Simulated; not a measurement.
# Phonons of InNiW in the AlB2 type

Question: is the lattice of InNiW in the AlB2 type stable, and if so, what are its coupling constant and resistivity?

Method: DFT PBEsol, scalar-relativistic, plane waves, PAW; PAW set soft_1.

Report form: the programs' logs are mostly left out.

The structure was built from a prototype and need not be the compound's stable phase.

### Step 1. The structure

It takes space group P-6m2 (No. 187, hexagonal). Conventional cell: a = 3.872 Å, b = 3.872 Å, c = 4.065 Å, α = 90.00°, β = 90.00°, γ = 120.00°. W has 6 In at 3.02 Å and 6 Ni at 3.02 Å nearest. Nearest to In lie 3 Ni at 2.24 Å and 6 W at 3.02 Å. Nearest to Ni lie 3 In at 2.24 Å and 6 W at 3.02 Å. Farther neighbours are not listed.

### Step 2. Relaxing cell and atoms

The structure is brought to rest under this functional.

input.yaml

```yaml
crystal:
  lattice:
    - [3.87185, 0.0, 0.0]
    - [-1.93593, 3.35312, 0.0]
    - [0.0, 0.0, 4.06544]
  atoms:
    - { symbol: W, position: [0.0, 0.0, 0.0] }
    - { symbol: In, position: [0.33333333, 0.66666667, 0.5] }
    - { symbol: Ni, position: [0.66666667, 0.33333333, 0.5] }
kpoints:
  mp_grid: { grid: [9, 9, 8] }
hamiltonian:
  xc: pbesol
  pseudopotentials: { kind: paw, paw: { folder: soft_1 }, xc_functional: pbe }
scf:
  occupations: { method: gaussian, width: 0.1 }
output:
  forces: true
  stress: true
  eigenvalues: true
relax:
  adjacent_minimum: "off"
  f_tol: 0.005
  max_steps: 80
  cell: { stress_tol: 0.05 }
```

The run is started by

```bash
dft run input.yaml --threads 4 --pin off --max-ram 12288MiB --backend cpu --events-out ev --progress --plain --runs-dir out
```

It took 46 s on 4 threads of Intel Xeon Platinum 8375C at 2.90GHz (Ice Lake), shared host; peak memory 0.55 GiB.

This run has no spin polarisation, although Ni can carry a moment.

Step by step:

```csv
step,energy less that of the first step (eV),largest force component (eV/Å),pressure (GPa),volume (Å³)
1,0.0000,0.0000,-2.40,52.78
2,-0.5194,0.0000,-2.41,51.45
3,-1.0182,0.0000,-2.54,50.24
4,-1.4852,0.0000,-1.29,48.72
5,-1.9620,0.0000,0.42,47.23
6,-2.4225,0.0000,0.62,46.25
7,-2.6905,0.0000,4.57,44.86
8,-2.7629,0.0000,2.16,45.21
9,-2.7657,0.0000,-0.89,45.89
10,-2.7664,0.0000,0.00,45.69
11*,-2.7783,0.0000,0.55,45.69
12,-2.7788,0.0000,0.03,45.81
13*,-2.7789,0.0000,0.03,45.81
```

Relaxation steps marked * repeat the geometry before them on a plane-wave basis chosen anew for their cell, so energy and pressure can jump there.

Forces are held to the 12 operations that the run works with; a distortion that breaks them can't arise in this run.

```csv
cell as run,before,after,change
a (Å),3.872,4.360,+12.6 %
b (Å),3.872,4.360,+12.6 %
c (Å),4.065,2.783,-31.6 %
volume (Å³/atom),17.59,15.27,-13.2 %
```

Final coordinates:

```
W In Ni
1.0
     4.35993    0.00000    0.00000
    -2.17997    3.77581    0.00000
     0.00000    0.00000    2.78270
W In Ni
1 1 1
Direct
  0.00000 0.00000 0.00000
  0.33333 0.66667 0.50000
  0.66667 0.33333 0.50000
```

This step gave:

```
pressure          : 0.02550 GPa
volume per atom   : 15.27 Å³/atom
metallic on mesh  : yes
gap on the k-mesh : 0 eV
```

The largest force is now zero by symmetry and the largest stress component 0.030 GPa.

### Step 3. Relaxing cell and atoms

The cell moved far, so the relaxation is started again from the new cell to confirm it.

input.yaml, the sections that differ from step 2:

```yaml
crystal:
  lattice:
    - [4.3599313651, 3.2507e-06, 0.0]
    - [-2.1799684977, 3.7758096956, 0.0]
    - [0.0, 0.0, 2.7827004264]
  atoms:
    - { symbol: W, position: [0.0, 0.0, 0.0] }
    - { symbol: In, position: [0.3333333333, 0.6666666667, 0.5] }
    - { symbol: Ni, position: [0.6666666667, 0.3333333333, 0.5] }
kpoints:
  mp_grid: { grid: [9, 9, 10] }
# hamiltonian, scf, output, relax: as in step 2
```

The job ended after 8.3 s (4 threads; peak memory 0.54 GiB; 31 s of CPU time).

Little changed from the start: no atom moved by 0.005 Å and no cell edge by 0.1 %.

Numbers from this step:

| Quantity | Value |
| --- | --- |
| pressure | -0.005308 GPa |

The largest force is now zero by symmetry and the largest stress component 0.013 GPa.

### Step 4. Relaxing tightly for phonons

No force is left; the cell is relaxed once more with another smearing and tight thresholds.

input.yaml, the sections that differ from step 3:

```yaml
crystal:
  lattice:
    - [4.3611885274, 3.2516e-06, 0.0]
    - [-2.1805970797, 3.7768984296, 0.0]
    - [0.0, 0.0, 2.7817143111]
  atoms:
    - { symbol: W, position: [0.0, 0.0, 0.0] }
    - { symbol: In, position: [0.3333333333, 0.6666666667, 0.5] }
    - { symbol: Ni, position: [0.6666666667, 0.3333333333, 0.5] }
kpoints:
  mp_grid: { grid: [9, 9, 9] }
scf:
  occupations: { method: methfessel_paxton, width: 0.2 }
relax:
  adjacent_minimum: "off"
  f_tol: 0.001
  max_steps: 60
  cell: { stress_tol: 0.01 }
# hamiltonian, output: as in step 3
```

Wall time 10 s (4 threads); peak memory 0.54 GiB; 39 s of CPU time.

Relaxation path:

```csv
step,energy less that of the first step (eV),largest force component (eV/Å),pressure (GPa),volume (Å³)
1,0.0000,0.0000,-0.12,45.82
2,0.0000,0.0000,0.19,45.75
3,-0.0001,0.0000,0.02,45.79
4,-0.0001,0.0000,0.00,45.79
5,0.0000,0.0000,0.00,45.79
```

The log counts 1 steps on a newly chosen plane-wave basis, not all of them marked here; energy and pressure can jump at such steps.

```csv
"conventional cell, symmetrised",before,after,change
a (Å),4.361,4.362,+0.0 %
b (Å),4.361,4.362,+0.0 %
c (Å),2.782,2.779,-0.1 %
volume (Å³/atom),15.27,15.26,-0.1 %
```

The relaxed structure:

```xyz
3
Lattice="4.3622 0.0000 0.0000 -2.1811 3.7778 0.0000 0.0000 0.0000 2.7787" Properties=species:S:1:pos:R:3 pbc="T T T"
W     0.0000    0.0000    0.0000
In    0.0000    2.5185    1.3894
Ni    2.1811    1.2593    1.3894
```

This step gave:

| Item | Value |
| --- | --- |
| pressure | 0.003039 GPa |
| volume per atom | 15.26 Å³/atom |

The largest force is now zero by symmetry and the largest stress component 0.0075 GPa, small enough for phonons.

### Step 5. Phonons by linear response: q 2×2×2, k 4×4×6

Before any scattering is computed, the phonons show whether the structure is a minimum.

input.yaml

```yaml
crystal:
  lattice:
    - [4.3621986194, 3.2524e-06, 0.0]
    - [-2.1811021263, 3.7777731945, 0.0]
    - [0.0, 0.0, 2.7787189899]
  atoms:
    - { symbol: W, position: [0.0, 0.0, 0.0] }
    - { symbol: In, position: [0.3333333333, 0.6666666667, 0.5] }
    - { symbol: Ni, position: [0.6666666667, 0.3333333333, 0.5] }
kpoints:
  mp_grid: { grid: [4, 4, 6] }
hamiltonian:
  xc: pbesol
  pseudopotentials: { kind: paw, paw: { folder: soft_1 }, xc_functional: pbe }
scf:
  occupations: { method: methfessel_paxton, width: 0.2 }
output:
  eigenvalues: true
phonons:
  method: dfpt
  qmesh: [2, 2, 2]
  temperatures: { t_max: 1000, t_step: 50 }
  qpath:
    path:
      - [[0.0, 0.0, 0.0], [0.5, 0.0, 0.0], [0.33333333, 0.33333333, 0.0], [0.0, 0.0, 0.0], [0.0, 0.0, 0.5], [0.5, 0.0, 0.5], [0.33333333, 0.33333333, 0.5], [0.0, 0.0, 0.5]]
      - [[0.5, 0.0, 0.5], [0.5, 0.0, 0.0]]
      - [[0.33333333, 0.33333333, 0.5], [0.33333333, 0.33333333, 0.0]]
    npoints: 10
```

The job ended after 30 s (4 threads; peak memory 0.64 GiB; 1.9 min of CPU time).

This step gave:

| Property | Result |
| --- | --- |
| zero point energy | 0.07869 eV/cell |
| share of imaginary modes in the plain interpolation between solved wavevectors | 2.00e-4 |
| highest frequency, solved or plainly interpolated | 256.9 cm⁻¹ |
| Debye temperature (second moment) | 290 K |

Solved on the 2×2×2 mesh alone; all other wavevectors are interpolated. Phonon branches along the path, in cm⁻¹:

```csv
point,branch 1,branch 2,branch 3,branch 4,branch 5,branch 6,branch 7,branch 8,branch 9
Γ,0,0,0,52,119,145,145,249,249
halfway,14,44,61,80,112,143,149,237,253
M,30,58,82,98,108,138,161,222,257
halfway,45,66,81,94,101,124,180,218,256
K,67,77,82,83,86,120,198,208,256
halfway,22,50,63,87,110,137,156,234,253
Γ,0,0,0,52,119,145,145,249,249
halfway,70,74,74,90,145,145,173,246,246
A,86,109,114,114,138,138,223,244,244
halfway,80,89,104,137,141,143,225,232,245
L,64,92,94,134,143,170,210,228,246
halfway,35,92,116,132,145,170,205,228,246
H,-19,93,128,130,146,172,197,229,246
halfway,68,90,111,136,142,146,225,228,246
A,86,109,114,114,138,138,223,244,244
jump to L,64,92,94,134,143,170,210,228,246
halfway,66,71,85,117,140,162,180,216,252
M,30,58,82,98,108,138,161,222,257
jump to H,-19,93,128,130,146,172,197,229,246
halfway,40,83,106,115,115,180,196,198,251
K,67,77,82,83,86,120,198,208,256
```

Lowest modes at the softest wavevector of the mesh. Modes at q = (0.000, 0.500, 0.000), with each element's share of the kinetic energy:

```csv
mode,frequency (cm⁻¹),W %,In %,Ni %
1,30.3,46,39,15
2,58.5,30,31,39
3,81.6,37,6,57
4,98.1,33,63,4
5,107.9,80,18,2
6,137.8,49,16,35
```

Displacements in mode 1 (30.3 cm⁻¹), the largest set to 1, in the home cell:
```
W1   0.86  0.00  0.00
In2 -1.00  0.00  0.00
Ni3 -0.87  0.00  0.00
```

Displacements in mode 6 (137.8 cm⁻¹), the largest set to 1, in the home cell:
```
W1  0.67 0.00 0.00
In2 0.48 0.00 0.00
Ni3 1.00 0.00 0.00
```

The modes has structure finer than the step of the table below, so its rows give means over 10 cm⁻¹, whole bins alone (the curve runs from -28.1 to 275 cm⁻¹). Peaks (cm⁻¹: height): In 57.5: 0.0124, 101.3: 0.0172, 143.2: 0.0180, 171.8: 0.016, 188.9: 0.0115, 223.2: 0.0318, 247.9: 0.0398; Ni 88.0: 0.0437, 143.2: 0.0173, 221.3: 0.0185, 247.9: 0.0530; W 67.1: 0.0246, 141.3: 0.0721.

Phonopy on the run's constants, 15x15x21 mesh, Gaussian sigma 2.2 cm⁻¹. The modes by wavenumber; means over each step; values in 1/cm⁻¹/cell:

```csv
wavenumber (cm⁻¹),In,Ni,W
-20,3.3e-5,1.1e-5,5.5e-5
-10,4.5e-5,1.7e-5,7.0e-5
0,3.1e-4,1.4e-4,4.9e-4
10,6.8e-4,3.1e-4,0.00104
20,0.00165,7.5e-4,0.00244
30,0.00413,0.00181,0.00598
40,0.00590,0.00257,0.00865
50,0.00979,0.00560,0.0152
60,0.0111,0.0134,0.0214
70,0.00873,0.0204,0.0217
80,0.00747,0.0321,0.0171
90,0.00901,0.0349,0.0132
100,0.0157,0.00824,0.0191
110,0.0153,0.00649,0.0212
120,0.0119,0.00468,0.0226
130,0.0114,0.00600,0.0328
140,0.0143,0.0135,0.0540
150,0.0118,0.0104,0.0169
160,0.0139,0.00991,0.00716
170,0.0149,0.00907,0.00519
180,0.00704,0.00455,0.00258
190,0.00811,0.00257,0.00178
200,0.00729,0.00395,9.3e-4
210,0.0141,0.0110,0.00184
220,0.0265,0.0170,0.00288
230,0.0166,0.0133,0.00148
240,0.0127,0.0173,4.4e-4
250,0.0335,0.0427,0.00140
260,0.00616,0.00711,3.6e-4
```

No LO-TO term; unit eigenvectors of the mass-weighted matrix. The modes at Γ (shares of kinetic energy by element, %):

```csv
mode,frequency (cm⁻¹),symmetry,W %,In %,Ni %
1,0.0,unnamed,51,32,16
2,0.0,unnamed,51,32,16
3,0.0,unnamed,51,32,16
4,51.8,A2'',3,17,80
5,119.4,A2'',45,51,4
6,145.1,E',46,19,35
7,145.1,E',46,19,35
8,248.7,E',2,49,49
9,248.7,E',2,49,49
```

Displacements in mode 4 (51.8 cm⁻¹), the largest set to 1:
```
W1   0.00  0.00 -0.12
In2  0.00  0.00 -0.33
Ni3  0.00  0.00  1.00
```

Displacements in mode 5 (119.4 cm⁻¹), the largest set to 1:
```
W1   0.00  0.00 -0.74
In2  0.00  0.00  1.00
Ni3  0.00  0.00  0.37
```

Among the solved wavevectors the lowest mode, translations apart, is 30.3 cm⁻¹, so these are real on this k mesh.

### Step 6. Coupling and resistivity: q 2×2×2, k 4×4×6, scattering 8×8×12

A first run on coarse meshes.

input.yaml: that of step 5 with these lines changed.

```diff
@@ -28 +28,6 @@
     npoints: 10
+  electrical_resistivity:
+    mesh: [8, 8, 12]
+    temperatures: [20.0, 50.0, 77.0, 100.0, 150.0, 200.0, 300.0, 400.0, 600.0, 800.0]
+  superconductivity: { mesh: [8, 8, 12], eliashberg_equations: false }
+  electron_occupations: "off"
```

The job ended after 39 s (4 threads; peak memory 0.64 GiB).

The run ended with an error.

The program's message: “electrical resistivity: the mode of lowest frequency at the wavevector [0.0000, 0.1250, 0.0000] is imaginary, -2.62 cm⁻¹ (written negative): every mode at the wavevectors of the force constants' own s …”

The run stops because a mode is imaginary on the scattering mesh, where no scattering rate is defined; denser k meshes, other smearings and, between solved wavevectors, finer q meshes show whether the instability is real.

### Step 7. Resistivity: q 3×3×3, k 6×6×9, scattering 8×8×12

The next rung changes the q mesh, which sets the reach of the force constants and couplings; the k mesh of the density and its response.

input.yaml: that of step 6 with these lines changed.

```diff
@@ -10,3 +10,3 @@
 kpoints:
-  mp_grid: { grid: [4, 4, 6] }
+  mp_grid: { grid: [6, 6, 9] }
 hamiltonian:
@@ -20,3 +20,3 @@
   method: dfpt
-  qmesh: [2, 2, 2]
+  qmesh: [3, 3, 3]
   temperatures: { t_max: 1000, t_step: 50 }
@@ -31,3 +31,2 @@
     temperatures: [20.0, 50.0, 77.0, 100.0, 150.0, 200.0, 300.0, 400.0, 600.0, 800.0]
-  superconductivity: { mesh: [8, 8, 12], eliashberg_equations: false }
-  electron_occupations: "off"
+  superconductivity: { mesh: [8, 8, 12] }
```

Wall time 3.9 min (4 threads); peak memory 1.5 GiB.

The run ended with an error.

The program's message: “electrical resistivity: the mode of lowest frequency at the wavevector [0.0000, 0.2500, -0.5000] is imaginary, -59.72 cm⁻¹ (written negative): the force constants describe an unstable lattice; relax t …”

The run stops because a mode is imaginary on the scattering mesh, where no scattering rate is defined; denser k meshes, other smearings and, between solved wavevectors, finer q meshes show whether the instability is real.

### Step 8. Outcome

```json
{"lowest mode solved in a later run, q 3×3×3, k 6×6×9, scattering 8×8×12": "55.3i cm⁻¹", "phonon run of the rows without a label of their own": "PBEsol, q 2×2×2, k 4×4×6", "softest mode on the q mesh": "30.3 cm⁻¹ at q = (0, 0.5, 0)", "highest frequency, solved or plainly interpolated": "257 cm⁻¹"}
```

In words: No coupling constant or resistivity was obtained: the scattering run stopped at an imaginary mode. Spin–orbit coupling, left out here, matters for W. The phonon runs are not spin-polarised. The PAW files were made for PBE; under other functionals the run regenerates their frozen core. The structure was built by hand as an ordered model, and its stability against other phases was not tested.

[Logs are printed without paths, hosts, clocks, repeated set-up lines and the standing remarks that a program may print on its own settings, such as how far it seeks lower states.]

[Hosts, paths, dates, database ids (printed as entryN), source tags and the programs' standing remarks are cut or masked in the printed files.]
